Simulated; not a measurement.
# Simulated STM of Fe(110)-(rectangular two-atom cell)-Na surface alloy, part 3 of 5

Wanted: filled- and empty-state images of Fe(110)-(rectangular two-atom cell)-Na surface alloy.

Plane-wave DFT, LDA, built-in PAW (the session's first sound run).

So far, work function, upper face (eV): step 2 (relaxing the slab) 2.99.

**3. Band densities for the images (continued)**

Level of this step: plane-wave DFT, LDA, built-in PAW; Tersoff-Hamann images.

Spin density in the ca plane at fractional y = 0.000, with atoms of Fe and Na within 0.2 Å of it.

Values in e/Å³, 6 rows by 16 columns, each cell a mean:
```
0.0 0.9 0.9 0.0 0.0 1.0 0.4 0.0 0.0 0.0 0.0 0.0 0.0 0.0 0.0 0.0
0.0 0.0 0.0 0.1 0.1 0.0 0.0 0.0 0.0 0.0 0.0 0.0 0.0 0.0 0.0 0.0
0.0 0.0 0.0 1.3 1.4 0.0 0.0 0.0 0.0 0.0 0.0 0.0 0.0 0.0 0.0 0.0
0.0 0.0 0.0 0.9 0.9 0.0 0.0 0.0 0.0 0.0 0.0 0.0 0.0 0.0 0.0 0.0
0.0 0.1 0.1 0.0 0.0 0.1 0.0 0.0 0.0 0.0 0.0 0.0 0.0 0.0 0.0 0.0
0.0 1.5 1.6 0.0 0.0 1.7 0.5 0.0 0.0 0.0 0.0 0.0 0.0 0.0 0.0 0.0
```
Columns run along c (16.0 Å, from fractional 0.28 to 0.95 of the cell), rows up along a (4.1 Å). Atoms in or near the plane, at fractional coordinates: Fe at (0.36, 0.00), Fe at (0.44, 0.50), Fe at (0.52, 0.00), Na at (0.65, 0.50).

Band density in the ca plane at fractional y = 0.000, with atoms of Fe and Na within 0.2 Å of it.

Ten steps, logarithmic in the rise over the least value, from '0' (0.00 × 1e-2 Å⁻³) to '9' (9.11 × 1e-2 Å⁻³), each cell a mean:
```
11247973100012588522222111000000000000000000
11234542100001254211121111000000000000000000
11233321112211122111111100000000000000000000
11223221125521101110000000000000000000000000
11222221368863101110000010000000000000000000
11222222379973101110000011000000000000000000
11223221246742101110000000000000000000000000
11233221113311111110111000000000000000000000
11234431111101233111111110000000000000000000
11236762100001466321222111000000000000000000
11247983100013699632222211000000000000000000
```
Columns run along c (16.0 Å, from fractional 0.28 to 0.95 of the cell), rows up along a (4.1 Å). Atoms in or near the plane, at fractional coordinates: Fe at (0.36, 0.00), Fe at (0.44, 0.50), Fe at (0.52, 0.00), Na at (0.65, 0.50).

Band density in the ca plane at fractional y = 0.000, with atoms of Fe and Na within 0.2 Å of it.

Ten steps, logarithmic in the rise over the least value, from '0' (0.00 × 1e-1 Å⁻³) to '9' (9.71 × 1e-1 Å⁻³), each cell a mean:
```
01136973100012698521222221100000000000000000
01124541000001365211122211100000000000000000
01122211111111122110111111100000000000000000
01122211124521111100000000000000000000000000
01122211358852100100000011000000000000000000
01122211369963100100000021000000000000000000
01122211246632101100000010000000000000000000
01122211113311111100011100000000000000000000
01123421001101244211111111100000000000000000
01135752100002477421122211100000000000000000
01247983100013799631222221100000000000000000
```
Columns run along c (16.0 Å, from fractional 0.28 to 0.95 of the cell), rows up along a (4.1 Å). Atoms in or near the plane, at fractional coordinates: Fe at (0.36, 0.00), Fe at (0.44, 0.50), Fe at (0.52, 0.00), Na at (0.65, 0.50).

By hand: a state at energy E under a flat barrier decays with κ = 0.512 √(barrier in eV) Å⁻¹. For the window at +0.05 V the mean barrier is 3.00 − (+0.03) = 2.97 eV, so κ = 0.88 Å⁻¹ for states at the zone centre; the fit gives 0.83 Å⁻¹. It is smaller, as where the barrier has not reached its full height so near the surface.

Over the biases and setpoints the corrugation runs from 0.011 to 0.14 Å.

**4. Another functional: hamiltonian.xc = "rpbe"**

This step: plane-wave DFT, RPBE, built-in PAW; Tersoff-Hamann images, but for the change named below.

The geometry is kept and the functional is RPBE; other changes against the main runs: but for the change named below files.

The input, input.yaml:

```yaml
crystal:
  lattice:
    - [4.058792924, 0.0, 0.0]
    - [0.0, 2.87, 0.0]
    - [0.0, 0.0, 23.932189386]
  atoms:
    - { symbol: Fe, position: [0.0, 0.0, 0.3551701795], spin: 2.5 }
    - { symbol: Fe, position: [0.5, 0.5, 0.3551701795], spin: 2.5 }
    - { symbol: Fe, position: [0.0, 0.5, 0.4399679566], spin: 2.5 }
    - { symbol: Fe, position: [0.5, 0.0, 0.4399679566], spin: 2.5 }
    - { symbol: Fe, position: [0.0, 0.0, 0.5150693016], spin: 2.5 }
    - { symbol: Fe, position: [0.5, 0.5, 0.5250684876], spin: 2.5 }
    - { symbol: Fe, position: [0.0, 0.5, 0.584891824], spin: 2.5 }
    - { symbol: Na, position: [0.5, 0.0, 0.6473336568] }
magnetization:
  spin_polarized: true
kpoints:
  mp_grid: { grid: [16, 20, 1] }
hamiltonian:
  xc: rpbe
scf:
  occupations: { method: fermi_dirac, width: 0.05 }
  convergence: { dr2_threshold: 1.0e-09 }
  n_extra_bands: 18
efield:
  axis: 3
  dipole_correction: true
  ramp_position: 0.97
  ramp_width: 0.06
output:
  band_densities: [{ e_range: [-0.4, 0] }, { e_range: [0, 0.4] }]
  write_potential: true
  write_density: true
  volumetric_format: npy
```

The run is started by

```bash
$ dft run input.yaml --threads 4 --pin off --max-ram 12288MiB --backend cpu --events-out ev --progress --plain --runs-dir out
```

Numbers of over 12 decimals in the logs are rounded to 6 here.

Output:

```text
[...]
Crystal: 8 atoms, lattice volume = 278.780 Å³
Basis set: ecut = 420 eV, 5463 PW (Γ)
Bands: 79, of which v1, the nominal top of the filled ones, is band 61 counted from 1 (60 counted from 0)
Symmetry: 4 space group operations
k-points: 99 of 320
[...]
Starting moments: Σ|m| = 17.5 μB on 7 of 8 sites
[...]
SCF iter   1: F=—  HF=-32879.952001 eV  |F-HF|=—  |Δ(HF+E_count)|=         —  Δρ=4.15e-2 (↑2.59e-2 ↓4.15e-2)  dr2=2.32e1  dr2_m=2.14e0  M=17.449 μB ∫|m|=17.611 μB  β_m=1.00  ethr=3.10e-3  p=-0.000 e·Å  D=-2.46e-6 V/Å  ΔV_dip=0.00 eV  dr2_dipole=1.03e0  V_vac-E_F(+/−)=7.25/7.25 eV  ⟨swp⟩=10.0  Hψ=78912  notcnv=0  defer=81
[...]
SCF iter  17: F=-32882.253807 eV  HF=-32882.253807 eV  |F-HF|=4.58e-10  |Δ(HF+E_count)|=  4.37e-11  Δρ=1.75e-7 (↑1.32e-7 ↓1.75e-7)  dr2=4.31e-10  dr2_m=5.85e-12  M=17.401 μB ∫|m|=18.272 μB  ethr=1.00e-12  p=0.112 e·Å  D=7.29e-2 V/Å  ΔV_dip=-1.74 eV  dr2_dipole=8.64e-11  V_vac-E_F(+/−)=2.80/4.55 eV  ⟨swp⟩=10.8  Hψ=65091  notcnv=0
SCF 1 converged in 17 iterations: F = -32882.253807 eV  dr2 = 4.31e-10
[...]
SCF converged after 17 iterations
Magnetization: 17.4014 μB (69.2007 up, 51.7993 down)
Absolute magnetization: 18.2741 μB (∫|ρ↑−ρ↓|, with the PAW one-centre terms)
[...]
Per-site moments (μB) at R_I (Å): [(2.727405, 1.025266), (2.720077, 1.025266), (2.324529, 0.948719), (2.512881, 1.025266), (1.949015, 0.908576), (2.715507, 1.024481), (2.370859, 0.908576), (-0.00550911, 1.183875)]
Free energy (F): -32882.253807 eV
[...]
Internal energy: -32882.197914 eV  (E = F + TS)
E sigma→0 (E₀):  -32882.225861 eV
Entropy (-TS):   -0.055894 eV (-6.987 meV/atom)
Fermi energy:    3.459528 eV
Dipole field:    D = 0.072905 V/Å  (p = 0.112319 e·Å, saw-weighted, corrected)
Work function:   Φ+ = 2.8048 eV   Φ− = 4.5496 eV
[...]
--- Band table (eV; the first three rows and the last of 198) ---
  k-point 0 ↑: bands = [... 57 lower, 2.0851, 2.1886, 2.2336, 2.2339, 2.2933, 2.3238, 2.5676, 2.8578, ... 14 higher]
  k-point 1 ↑: bands = [... 57 lower, 2.0961, 2.1777, 2.2193, 2.2429, 2.2637, 2.3258, 2.5801, 2.7265, ... 14 higher]
  k-point 2 ↑: bands = [... 57 lower, 2.1269, 2.1447, 2.2127, 2.2295, 2.2464, 2.3311, 2.6114, 2.6549, ... 14 higher]
  k-point 98 ↓: bands = [... 57 lower, 5.0723, 5.1092, 5.1293, 5.1481, 5.3501, 5.4583, 5.5180, 5.5272, ... 14 higher]
--- Band densities, each state counted as filled ---
  window                                       electrons  max residual (eV)  cut levels
  e_range: [-0.4, 0]                 1.621875 + 2.090625             4.1e-6           0
  e_range: [0, 0.4]                  0.721875 + 1.821875             8.4e-6           0
```

Run time: 5.7 min. Hardware: 4 threads of Arm Neoverse V1, shared host; peak memory 4 GiB; 22 min of CPU time.

Numbers from this step:

```yaml
energy_at_zero_smearing: -32882.2259 eV
total_moment: 17.40 μB
site_moments: 2.727, 2.720, 2.325, 2.513, 1.949, 2.716, 2.371, -0.005509 μB
work_function_upper_face: 2.805 eV
work_function_lower_face: 4.550 eV
dipole_along_the_normal: 0.1123 e·Å
decay_constant_at_minus_0p4_v: 0.8542 Å⁻¹
decay_constant_at_plus_0p4_v: 0.8171 Å⁻¹
step_between_the_vacuum_levels: -1.745 eV
```

Tip height over the top atom over a1 and a2. Constant current at the density 8.856e-04 e/Å^3, sample bias -0.4 V.

Ten even steps from '_' (2.489 Å) to '@' (2.509 Å):
```
@@@@@@@@@@%%##**++==--::..__________..::--==++**##%%@@@@@@@@
@@@@@@@@%%%%##**++==--::....______....::--==++**##%%%%@@@@@@
@@@@@@%%%%####**++==----::..........::----==++**####%%%%@@@@
%%%%%%%%%%####**++++==--::::......::::--==++++**####%%%%%%%%
############****++++==----::::::::::----==++++****##########
##########******++++====--------------====++++******########
******************++++========--========++++****************
******************++++++==============++++++****************
++++++++**********++++++++++======++++++++++**********++++++
++++++++++********++++++++++++==++++++++++++********++++++++
++++++++**********++++++++++======++++++++++**********++++++
******************++++++==============++++++****************
******************++++========--========++++****************
##########******++++====--------------====++++******########
############****++++==----::::::::::----==++++****##########
%%%%%%%%%%####**++++==--::::......::::--==++++**####%%%%%%%%
@@@@@@%%%%####**++==----::..........::----==++**####%%%%@@@@
@@@@@@@@%%%%##**++==--::....______....::--==++**##%%%%@@@@@@
@@@@@@@@@@%%##**++==--::..__________..::--==++**##%%@@@@@@@@
@@@@@@@@@@%%##**++==--::..__________..::--==++**##%%@@@@@@@@
```
Columns: a1 from 0 to 0.967; rows upwards: a2 from 0 to 0.95.

Tip height over the top atom over a1 and a2. Constant current at the density 8.448e-04 e/Å^3, sample bias -0.4 V, tip polarisation 0.4 along the up spin.

Ten even steps from '_' (2.490 Å) to '@' (2.508 Å):
```
@@@@@@@@%%%%##**++==--::..__________..::--==++**##%%%%@@@@@@
@@@@@@@@%%%%##**++==--::..__________..::--==++**##%%%%@@@@@@
@@@@@@%%%%####**++==--::....______....::--==++**####%%%%@@@@
%%%%%%%%%%####**++==--::::..........::::--==++**####%%%%%%%%
%%%%%%%%######**++++----::::......::::----++++**######%%%%%%
############****++++==----::::::::::----==++++****##########
############******++==------::::::------==++******##########
##########********++++==--------------==++++********########
******************++++====----------====++++****************
******************++++====----------====++++****************
******************++++====----------====++++****************
##########********++++==--------------==++++********########
############******++==------::::::------==++******##########
############****++++==----::::::::::----==++++****##########
%%%%%%%%######**++++----::::......::::----++++**######%%%%%%
%%%%%%%%%%####**++==--::::..........::::--==++**####%%%%%%%%
@@@@@@%%%%####**++==--::....______....::--==++**####%%%%@@@@
@@@@@@@@%%%%##**++==--::..__________..::--==++**##%%%%@@@@@@
@@@@@@@@%%%%##**++==--::..__________..::--==++**##%%%%@@@@@@
@@@@@@@@%%%%##**++--::::..__________..::::--++**##%%%%@@@@@@
```
Columns: a1 from 0 to 0.967; rows upwards: a2 from 0 to 0.95.

Tip height over the top atom over a1 and a2. Constant current at the density 6.246e-04 e/Å^3, sample bias +0.4 V.

Ten even steps from '_' (2.469 Å) to '@' (2.518 Å):
```
%%%%######****++==--::....__________....::--==++****######%%
%%%%%%####****++==----::....______....::----==++****####%%%%
%%%%%%%%####**++++==--::::..........::::--==++++**####%%%%%%
%%%%%%%%######**++====--::::::::::::::--====++**######%%%%%%
%%%%%%%%%%####****++====----::::::----====++****####%%%%%%%%
@@@@@@%%%%%%####****++======------======++****####%%%%%%@@@@
@@@@@@@@%%%%%%####****++++==========++++****####%%%%%%@@@@@@
@@@@@@@@@@%%%%%%####****++++++++++++++****####%%%%%%@@@@@@@@
@@@@@@@@@@@@%%%%####******++++++++++******####%%%%@@@@@@@@@@
@@@@@@@@@@@@%%%%%%####****++++++++++****####%%%%%%@@@@@@@@@@
@@@@@@@@@@@@%%%%####******++++++++++******####%%%%@@@@@@@@@@
@@@@@@@@@@%%%%%%####****++++++++++++++****####%%%%%%@@@@@@@@
@@@@@@@@%%%%%%####****++++==========++++****####%%%%%%@@@@@@
@@@@@@%%%%%%####****++======------======++****####%%%%%%@@@@
%%%%%%%%%%####****++====----::::::----====++****####%%%%%%%%
%%%%%%%%######**++====--::::::::::::::--====++**######%%%%%%
%%%%%%%%####**++++==--::::..........::::--==++++**####%%%%%%
%%%%%%####****++==----::....______....::----==++****####%%%%
%%%%######****++==--::....__________....::--==++****######%%
%%%%######****++==--::....__________....::--==++****######%%
```
Columns: a1 from 0 to 0.967; rows upwards: a2 from 0 to 0.95.

Tip height over the top atom over a1 and a2. Constant current at the density 5.820e-04 e/Å^3, sample bias +0.4 V, tip polarisation 0.4 along the up spin.

Ten even steps from '0' (2.479 Å) to '9' (2.512 Å):
```
777766544321100000112344566777
777766654332110001123345666777
887776655432211111223455667778
888877665443322222334456677888
888887766554333333345566778888
999888876665444344456667888899
999998887766555455566778889999
999999988776665556667788999999
999999988877666666677888999999
999999998877666666677889999999
999999988877666666677888999999
999999988776665556667788999999
999998887766555455566778889999
999888876665444344456667888899
888887766554333333345566778888
888877665443322222334456677888
887776655432211111223455667778
777766654332110001123345666777
777766544321100000112344566777
777766544321000000012344566777
```
Columns: a1 from 0 to 0.967; rows upwards: a2 from 0 to 0.95.

Site moment by atom:

| atom | site moment (μB) |
| --- | --- |
| Fe1 | 2.73 |
| Fe2 | 2.72 |
| Fe3 | 2.32 |
| Fe4 | 2.51 |
| Fe5 | 1.95 |
| Fe6 | 2.72 |
| Fe7 | 2.37 |
| Na8 | -0.01 |

The work function comes to 2.80 eV, -0.19 eV from the first level.

[end of part 3 of 5]

[Logs are printed without paths, hosts, clocks, repeated set-up lines and the standing remarks that a program may print on its own settings, such as how far it seeks lower states.]

[Hosts, paths, dates, database ids (printed as entryN), source tags and the programs' standing remarks are cut or masked in the printed files.]
